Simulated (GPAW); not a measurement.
**1T-PtSeTe monolayer: work function by functional and basis**

Aim: the work function of both faces of 1T-PtSeTe monolayer, and its spread over functionals and bases. Where a layer proves gapped, the work function hangs on where the smearing puts the Fermi level, and the band edges take its place.

Calculated with GPAW 26.7.0; GPAW, PAW setups; layer in a repeated cell with vacuum, relaxation of atoms and in-plane cell, in the first sound run; inputs show where later runs differ.

Report form: the programs' logs are mostly left out.

### Step 1. The starting structure

The cell holds 3 atoms: 1 Te, 1 Pt and 1 Se. Its edges and angles: a = 3.885 Å, b = 3.885 Å, c = 18.332 Å, α = 90.0°, β = 90.0°, γ = 120.0°. Vacuum lies along c.

### Step 2. Relaxation

Forces are removed first; all later runs use this geometry.

Contents of run.py:

```python
import json
import numpy as np
from ase import Atoms
from ase.filters import FrechetCellFilter
from ase.optimize import BFGS
from gpaw import GPAW, PW

slab = Atoms(
    ['Te', 'Pt', 'Se'],
    positions=[
        [1.94250, 1.12150, 8.00000],
        [0.00000, 0.00000, 9.36173],
        [-0.00000, 2.24301, 10.33233]],
    cell=[[3.885, 0.0, 0.0], [-1.9425, 3.36451, 0.0], [0.0, 0.0, 18.3323]],
    pbc=[True, True, True])

slab.calc = GPAW(mode=PW(600), xc='PBE', kpts={'size': (9, 9, 1), 'gamma': True},
                 occupations={'name': 'fermi-dirac', 'width': 0.05}, nbands='160%',
                 convergence={'density': 1e-05}, maxiter=200,
                 symmetry={'tolerance': 1e-3}, txt='slab.txt')
result = {}
# The in-plane cell is free; stress needs a cell that repeats along all three vectors
path = []
opt = BFGS(FrechetCellFilter(slab, mask=[1, 1, 0, 0, 0, 1]), maxstep=0.2)
opt.attach(lambda: path.append((slab.get_potential_energy(), slab.positions.tolist(), slab.get_forces().tolist())))
result['relaxed'] = bool(opt.run(fmax=0.02, steps=45))
result['path'] = path
result['cell'] = slab.cell.tolist()
print('in-plane lattice', slab.cell.cellpar().round(4)[[0, 1, 5]])
energy = slab.get_potential_energy()
fermi = slab.calc.get_fermi_level()
v = slab.calc.get_electrostatic_potential().mean((0, 1)) - fermi
n = slab.calc.get_pseudo_density().mean((0, 1))
L = slab.cell[2, 2]
z = np.arange(len(v)) * L / len(v)
low, high = slab.positions[:, 2].min(), slab.positions[:, 2].max()
below, above = np.interp([low - 5.8, high + 5.8], z, v)
slopes = [np.interp(x, z, np.gradient(v, z)) for x in (low - 5.8, high + 5.8)]
eps = np.array([[slab.calc.get_eigenvalues(k, s) for k in range(len(slab.calc.get_ibz_k_points()))]
                for s in range(slab.calc.get_number_of_spins())]) - fermi
top, bottom = eps[eps < 0].max(), eps[eps > 0].min()
dipole = slab.get_dipole_moment()[2]
print(f'energy {energy:.4f} eV, Fermi level {fermi:.4f} eV, dipole {dipole:.5f} e A')
print(f'potential 5.8 A off the faces, from the Fermi level: lower {below:.4f} eV, upper {above:.4f} eV')
print(f'slope of the potential there: lower {slopes[0]:.5f}, upper {slopes[1]:.5f} eV/A')
print(f'nearest levels on the mesh: {top:.4f} and {bottom:.4f} eV')
print('magnetic moment', round(slab.get_magnetic_moment(), 3))
result.update(energy=energy, fermi=fermi, dipole=dipole, below=below, above=above, slopes=slopes, edges=[top, bottom],
              z=z.tolist(), v=v.tolist(), n=n.tolist(), positions=slab.positions.tolist(),
              forces=slab.get_forces(apply_constraint=False).tolist(), moments=slab.get_magnetic_moments().tolist())
json.dump(result, open('result.json', 'w'))
```

Command:

```
$ OMP_NUM_THREADS=1 OPENBLAS_NUM_THREADS=1 python run.py
```

Elapsed: 8.5 min, on 1 thread of Arm Neoverse V1, shared host; peak memory 0.38 GiB.

This step gave:

```
dipole along the normal                    : -0.07882 e·Å
levels nearest the Fermi level on the mesh : -0.4897, 0.5228 eV from the Fermi level
```

The electrostatic potential energy of an electron (without an applied field's), less the Fermi level, planar mean by z:

z (Å), electrostatic potential energy of an electron (without an applied field's), less the Fermi level, planar mean (eV) and a bar from the least value:
```
      0.0        4.8 ##############################
      0.5        4.7 ##############################
      1.0        4.7 ##############################
      1.5        4.7 #############################
      2.0        4.6 #############################
      2.5        4.6 #############################
      3.0        4.6 #############################
      3.5        4.6 #############################
      4.0        4.5 #############################
      4.5        4.5 #############################
      5.0        4.4 #############################
      5.5        4.3 #############################
      6.0        4.1 #############################
      6.5        3.1 ###########################
      7.0       -0.5 ######################
      7.5      -10.9 ########
      8.0      -16.4 
      8.5       -8.4 ###########
      9.0      -11.5 #######
      9.5      -11.6 #######
     10.0       -7.1 #############
     10.5      -14.0 ###
     11.0       -4.8 ################
     11.5        2.6 ###########################
     12.0        4.5 #############################
     12.5        5.0 ##############################
     13.0        5.0 ##############################
     13.5        5.0 ##############################
     14.0        5.0 ##############################
     14.5        5.0 ##############################
     15.0        5.0 ##############################
     15.5        4.9 ##############################
     16.0        4.9 ##############################
     16.5        4.9 ##############################
     17.0        4.8 ##############################
     17.5        4.8 ##############################
     18.0        4.8 ##############################
```

The pseudo valence density, planar mean by z:

| z (Å) | pseudo valence density, planar mean (e/Å³) |
| --- | --- |
| 0.00 | 0 |
| 0.52 | 0 |
| 1.05 | 0 |
| 1.40 | 0 |
| 1.92 | 0 |
| 2.44 | 0 |
| 2.97 | 5.2e-6 |
| 3.49 | 1.7e-5 |
| 3.84 | 4.3e-5 |
| 4.36 | 1.7e-4 |
| 4.89 | 6.7e-4 |
| 5.41 | 0.00273 |
| 5.94 | 0.0113 |
| 6.46 | 0.0463 |
| 6.81 | 0.110 |
| 7.33 | 0.249 |
| 7.86 | 0.108 |
| 8.38 | 0.412 |
| 8.90 | 0.823 |
| 9.25 | 1.31 |
| 9.78 | 0.615 |
| 10.30 | 0.356 |
| 10.82 | 0.265 |
| 11.35 | 0.162 |
| 11.70 | 0.0660 |
| 12.22 | 0.0145 |
| 12.75 | 0.00316 |
| 13.27 | 7.2e-4 |
| 13.79 | 1.7e-4 |
| 14.32 | 4.2e-5 |
| 14.67 | 1.6e-5 |
| 15.19 | 4.5e-6 |
| 15.71 | 0 |
| 16.24 | 0 |
| 16.76 | 0 |
| 17.11 | 0 |
| 17.63 | 0 |
| 18.16 | 0 |

The relaxation lowered the energy of the cell by 0.525 eV (energies extrapolated to zero smearing; the optimiser's log prints free energies). The largest force left on a free atom is 0.019 eV/Å.

### Step 3. The slab's potential

The work function is the vacuum plateau of the electrostatic potential less the Fermi level; a dipole layer lets the two faces have plateaus of their own.

This step: GPAW, PAW setups; slab in vacuum (GPAW 26.7.0).

The cell differs from the one that the last finished run ended in (c 18.332 → 18.697 Å).

Changes to run.py since step 2:

```diff
@@ -3,4 +3,2 @@
 from ase import Atoms
-from ase.filters import FrechetCellFilter
-from ase.optimize import BFGS
 from gpaw import GPAW, PW
@@ -10,21 +8,14 @@
     positions=[
-        [1.94250, 1.12150, 8.00000],
-        [0.00000, 0.00000, 9.36173],
-        [-0.00000, 2.24301, 10.33233]],
-    cell=[[3.885, 0.0, 0.0], [-1.9425, 3.36451, 0.0], [0.0, 0.0, 18.3323]],
-    pbc=[True, True, True])
+        [1.94386, 1.12229, 8.00000],
+        [-0.00000, -0.00000, 9.40123],
+        [-0.00000, 2.24458, 10.69668]],
+    cell=[[3.88772, 0.0, 0.0], [-1.94386, 3.36687, 0.0], [0.0, 0.0, 18.6967]],
+    pbc=[True, True, False])
 
-slab.calc = GPAW(mode=PW(600), xc='PBE', kpts={'size': (9, 9, 1), 'gamma': True},
+slab.calc = GPAW(mode=PW(400), xc='PBE', kpts={'size': (9, 9, 1), 'gamma': True},
                  occupations={'name': 'fermi-dirac', 'width': 0.05}, nbands='160%',
                  convergence={'density': 1e-05}, maxiter=200,
+                 poissonsolver={'dipolelayer': 'xy'},
                  symmetry={'tolerance': 1e-3}, txt='slab.txt')
 result = {}
-# The in-plane cell is free; stress needs a cell that repeats along all three vectors
-path = []
-opt = BFGS(FrechetCellFilter(slab, mask=[1, 1, 0, 0, 0, 1]), maxstep=0.2)
-opt.attach(lambda: path.append((slab.get_potential_energy(), slab.positions.tolist(), slab.get_forces().tolist())))
-result['relaxed'] = bool(opt.run(fmax=0.02, steps=45))
-result['path'] = path
-result['cell'] = slab.cell.tolist()
-print('in-plane lattice', slab.cell.cellpar().round(4)[[0, 1, 5]])
 energy = slab.get_potential_energy()
```

The job ended after 32 s (1 thread; peak memory 0.2 GiB).

This step gave:

```
dipole along the normal                    : -0.05668 e·Å
levels nearest the Fermi level on the mesh : -0.4896, 0.5224 eV from the Fermi level
upper work function                        : 5.153 eV
lower work function                        : 4.373 eV
upper ionisation energy                    : 5.643 eV
```

Table of electrostatic potential energy of an electron (without an applied field's), less the Fermi level, planar mean by z:

z (Å), electrostatic potential energy of an electron (without an applied field's), less the Fermi level, planar mean (eV) and a bar from the least value:
```
        0        4.8 #############################
        1        4.4 #############################
        2        4.4 #############################
        3        4.4 #############################
        4        4.4 #############################
        5        4.4 #############################
        6        4.1 #############################
        7        0.9 ########################
        8      -17.3 
        9       -9.8 ##########
       10       -7.2 #############
       11       -8.3 ############
       12        4.3 #############################
       13        5.1 ##############################
       14        5.1 ##############################
       15        5.2 ##############################
       16        5.2 ##############################
       17        5.2 ##############################
       18        5.2 ##############################
```

The pseudo valence density, planar mean by z:

| z (Å) | pseudo valence density, planar mean (e/Å³) |
| --- | --- |
| 0.00 | 0 |
| 0.62 | 0 |
| 1.25 | 0 |
| 1.87 | 1.5e-6 |
| 2.49 | 0 |
| 3.12 | 6.9e-6 |
| 3.74 | 2.3e-5 |
| 4.36 | 1.3e-4 |
| 5.19 | 0.00109 |
| 5.82 | 0.00576 |
| 6.44 | 0.0310 |
| 7.06 | 0.144 |
| 7.69 | 0.206 |
| 8.31 | 0.292 |
| 8.93 | 0.663 |
| 9.56 | 1.19 |
| 10.18 | 0.470 |
| 10.80 | 0.196 |
| 11.43 | 0.184 |
| 12.05 | 0.0355 |
| 12.67 | 0.00569 |
| 13.30 | 9.5e-4 |
| 14.13 | 9.6e-5 |
| 14.75 | 1.6e-5 |
| 15.37 | 5.1e-6 |
| 16.00 | 0 |
| 16.62 | 1.8e-6 |
| 17.24 | 0 |
| 17.87 | 0 |
| 18.49 | 0 |

The layer is gapped, so the Fermi level lies somewhere inside the gap, set by smearing and numerics, and these work functions are no property of the material; the band edges below the vacuum level are. The potential is flat to 7.9e-5 eV/Å where it is read, so the vacuum is wide enough.

### Step 4. Self-consistent run: xc = "RPBE"

The same geometry under RPBE, to see how far the functional moves the levels against the vacuum.

Changes to run.py since step 3:

```diff
@@ -14,3 +14,3 @@
 
-slab.calc = GPAW(mode=PW(400), xc='PBE', kpts={'size': (9, 9, 1), 'gamma': True},
+slab.calc = GPAW(mode=PW(400), xc='RPBE', kpts={'size': (9, 9, 1), 'gamma': True},
                  occupations={'name': 'fermi-dirac', 'width': 0.05}, nbands='160%',
```

Wall time 34 s (1 thread); peak memory 0.2 GiB.

Numbers from this step:

```yaml
dipole_along_the_normal: -0.05756 e·Å
levels_nearest_the_fermi_level_on_the_mesh: -0.5048, 0.5394 eV from the Fermi level
upper_work_function: 5.056 eV
lower_work_function: 4.263 eV
upper_ionisation_energy: 5.560 eV
```

Electrostatic potential energy of an electron (without an applied field's), less the Fermi level, planar mean against z:

| z (Å) | electrostatic potential energy of an electron (without an applied field's), less the Fermi level, planar mean (eV) |
| --- | --- |
| 0.0 | 4.66 |
| 0.5 | 4.26 |
| 1.0 | 4.26 |
| 1.5 | 4.26 |
| 2.0 | 4.26 |
| 2.5 | 4.26 |
| 3.0 | 4.26 |
| 3.5 | 4.26 |
| 4.0 | 4.26 |
| 4.5 | 4.26 |
| 5.0 | 4.24 |
| 5.5 | 4.19 |
| 6.0 | 4.01 |
| 6.5 | 3.33 |
| 7.0 | 0.769 |
| 7.5 | -7.51 |
| 8.0 | -17.4 |
| 8.5 | -10.0 |
| 9.0 | -9.93 |
| 9.5 | -13.1 |
| 10.0 | -7.34 |
| 10.5 | -12.5 |
| 11.0 | -8.43 |
| 11.5 | 1.32 |
| 12.0 | 4.16 |
| 12.5 | 4.84 |
| 13.0 | 5.00 |
| 13.5 | 5.04 |
| 14.0 | 5.05 |
| 14.5 | 5.05 |
| 15.0 | 5.06 |
| 15.5 | 5.06 |
| 16.0 | 5.06 |
| 16.5 | 5.06 |
| 17.0 | 5.06 |
| 17.5 | 5.06 |
| 18.0 | 5.06 |
| 18.5 | 4.88 |

The pseudo valence density, planar mean by z:

z (Å), pseudo valence density, planar mean (e/Å³) and a bar from the least value:
```
     0.00       0.00 
     0.42       0.00 
     1.04       0.00 
     1.45       0.00 
     2.08       0.00 
     2.49       0.00 
     2.91       0.00 
     3.53       0.00 
     3.95       0.00 
     4.57       0.00 
     4.99       0.00 
     5.40       0.00 
     6.02       0.01 
     6.44       0.03 #
     7.06       0.14 ####
     7.48       0.25 ######
     7.89       0.12 ###
     8.52       0.41 ##########
     8.93       0.66 #################
     9.56       1.19 ##############################
     9.97       0.56 ##############
    10.59       0.23 ######
    11.01       0.28 #######
    11.43       0.18 #####
    12.05       0.04 #
    12.46       0.01 
    13.09       0.00 
    13.50       0.00 
    13.92       0.00 
    14.54       0.00 
    14.96       0.00 
    15.58       0.00 
    16.00       0.00 
    16.41       0.00 
    17.03       0.00 
    17.45       0.00 
    18.07       0.00 
    18.49       0.00
```

Force by atom:

| atom | x (eV/Å) | y (eV/Å) | z (eV/Å) | size |
| --- | --- | --- | --- | --- |
| Te1 | 0.000 | 0.000 | -0.220 | 0.220 |
| Pt2 | 0.000 | 0.000 | 0.034 | 0.034 |
| Se3 | 0.000 | 0.000 | 0.185 | 0.185 |

The highest filled level lies 0.505 eV under the Fermi level, so the ionisation energy from the upper face is 5.056 + 0.505 = 5.560 eV, against 5.643 eV in the base run.

### Step 5. Self-consistent run: xc = "LDA"

The same geometry under LDA, to see how far the functional moves the levels against the vacuum.

Changes to run.py since step 4:

```diff
@@ -14,3 +14,3 @@
 
-slab.calc = GPAW(mode=PW(400), xc='RPBE', kpts={'size': (9, 9, 1), 'gamma': True},
+slab.calc = GPAW(mode=PW(400), xc='LDA', kpts={'size': (9, 9, 1), 'gamma': True},
                  occupations={'name': 'fermi-dirac', 'width': 0.05}, nbands='160%',
```

Elapsed: 30 s, on 1 thread; peak memory 0.2 GiB.

Numbers from this step:

```
dipole along the normal                    : -0.05594 e·Å
levels nearest the Fermi level on the mesh : -0.4671, 0.4927 eV from the Fermi level
upper work function                        : 5.415 eV
lower work function                        : 4.645 eV
upper ionisation energy                    : 5.882 eV
```

The electrostatic potential energy of an electron (without an applied field's), less the Fermi level, planar mean by z:

| z (Å) | electrostatic potential energy of an electron (without an applied field's), less the Fermi level, planar mean (eV) |
| --- | --- |
| 0.0 | 5.03 |
| 0.5 | 4.65 |
| 1.0 | 4.65 |
| 1.5 | 4.65 |
| 2.0 | 4.65 |
| 2.5 | 4.65 |
| 3.0 | 4.65 |
| 3.5 | 4.65 |
| 4.0 | 4.64 |
| 4.5 | 4.64 |
| 5.0 | 4.63 |
| 5.5 | 4.58 |
| 6.0 | 4.41 |
| 6.5 | 3.73 |
| 7.0 | 1.19 |
| 7.5 | -7.05 |
| 8.0 | -16.9 |
| 8.5 | -9.54 |
| 9.0 | -9.48 |
| 9.5 | -12.6 |
| 10.0 | -6.90 |
| 10.5 | -12.0 |
| 11.0 | -8.00 |
| 11.5 | 1.71 |
| 12.0 | 4.54 |
| 12.5 | 5.21 |
| 13.0 | 5.37 |
| 13.5 | 5.40 |
| 14.0 | 5.41 |
| 14.5 | 5.41 |
| 15.0 | 5.42 |
| 15.5 | 5.42 |
| 16.0 | 5.41 |
| 16.5 | 5.42 |
| 17.0 | 5.42 |
| 17.5 | 5.42 |
| 18.0 | 5.42 |
| 18.5 | 5.24 |

The highest filled level lies 0.467 eV under the Fermi level, so the ionisation energy from the upper face is 5.415 + 0.467 = 5.882 eV, against 5.643 eV in the base run.

### Step 6. Self-consistent run: xc = "revPBE"

The same geometry under revPBE, to see how far the functional moves the levels against the vacuum.

Changes to run.py since step 5:

```diff
@@ -14,3 +14,3 @@
 
-slab.calc = GPAW(mode=PW(400), xc='LDA', kpts={'size': (9, 9, 1), 'gamma': True},
+slab.calc = GPAW(mode=PW(400), xc='revPBE', kpts={'size': (9, 9, 1), 'gamma': True},
                  occupations={'name': 'fermi-dirac', 'width': 0.05}, nbands='160%',
```

Wall time 33 s (1 thread); peak memory 0.2 GiB.

Numbers from this step:

```
dipole along the normal                    : -0.05716 e·Å
levels nearest the Fermi level on the mesh : -0.5036, 0.5384 eV from the Fermi level
upper work function                        : 5.050 eV
lower work function                        : 4.263 eV
upper ionisation energy                    : 5.553 eV
```

The highest filled level lies 0.504 eV under the Fermi level, so the ionisation energy from the upper face is 5.050 + 0.504 = 5.553 eV, against 5.643 eV in the base run.

### Step 7. OptPBE vdW: xc = "optPBE-vdW"

The same geometry under optPBE-vdW, to see how far the functional moves the levels against the vacuum (the van der Waals functionals take revPBE setups).

Changes to run.py since step 6:

```diff
@@ -14,3 +14,3 @@
 
-slab.calc = GPAW(mode=PW(400), xc='revPBE', kpts={'size': (9, 9, 1), 'gamma': True},
+slab.calc = GPAW(mode=PW(400), xc='optPBE-vdW', kpts={'size': (9, 9, 1), 'gamma': True},
                  occupations={'name': 'fermi-dirac', 'width': 0.05}, nbands='160%',
```

The job ended after 43 s (1 thread; peak memory 0.35 GiB).

This step gave:

* dipole along the normal: -0.05787 e·Å
* levels nearest the Fermi level on the mesh: -0.4684, 0.5026 eV from the Fermi level
* upper work function: 5.401 eV
* lower work function: 4.604 eV
* upper ionisation energy: 5.869 eV

Table of electrostatic potential energy of an electron (without an applied field's), less the Fermi level, planar mean by z:

z (Å), electrostatic potential energy of an electron (without an applied field's), less the Fermi level, planar mean (eV) and a bar from the least value:
```
      0.0        5.0 #############################
      0.5        4.6 #############################
      1.0        4.6 #############################
      1.5        4.6 #############################
      2.0        4.6 #############################
      2.5        4.6 #############################
      3.0        4.6 #############################
      3.5        4.6 #############################
      4.0        4.6 #############################
      4.5        4.6 #############################
      5.0        4.6 #############################
      5.5        4.5 #############################
      6.0        4.3 #############################
      6.5        3.6 ############################
      7.0        1.0 ########################
      7.5       -7.4 #############
      8.0      -17.2 
      8.5       -9.9 ##########
      9.0       -9.8 ##########
      9.5      -12.9 ######
     10.0       -7.2 #############
     10.5      -12.3 #######
     11.0       -8.3 ############
     11.5        1.5 #########################
     12.0        4.4 #############################
     12.5        5.2 ##############################
     13.0        5.3 ##############################
     13.5        5.4 ##############################
     14.0        5.4 ##############################
     14.5        5.4 ##############################
     15.0        5.4 ##############################
     15.5        5.4 ##############################
     16.0        5.4 ##############################
     16.5        5.4 ##############################
     17.0        5.4 ##############################
     17.5        5.4 ##############################
     18.0        5.4 ##############################
     18.5        5.2 ##############################
```

The highest filled level lies 0.468 eV under the Fermi level, so the ionisation energy from the upper face is 5.401 + 0.468 = 5.869 eV, against 5.643 eV in the base run.

(Continued in part 2 of 2.)

[Logs are printed without paths, hosts, clocks, repeated set-up lines and the standing remarks that a program may print on its own settings, such as how far it seeks lower states.]

[Hosts, paths, dates, database ids (printed as entryN), source tags and the programs' standing remarks are cut or masked in the printed files.]
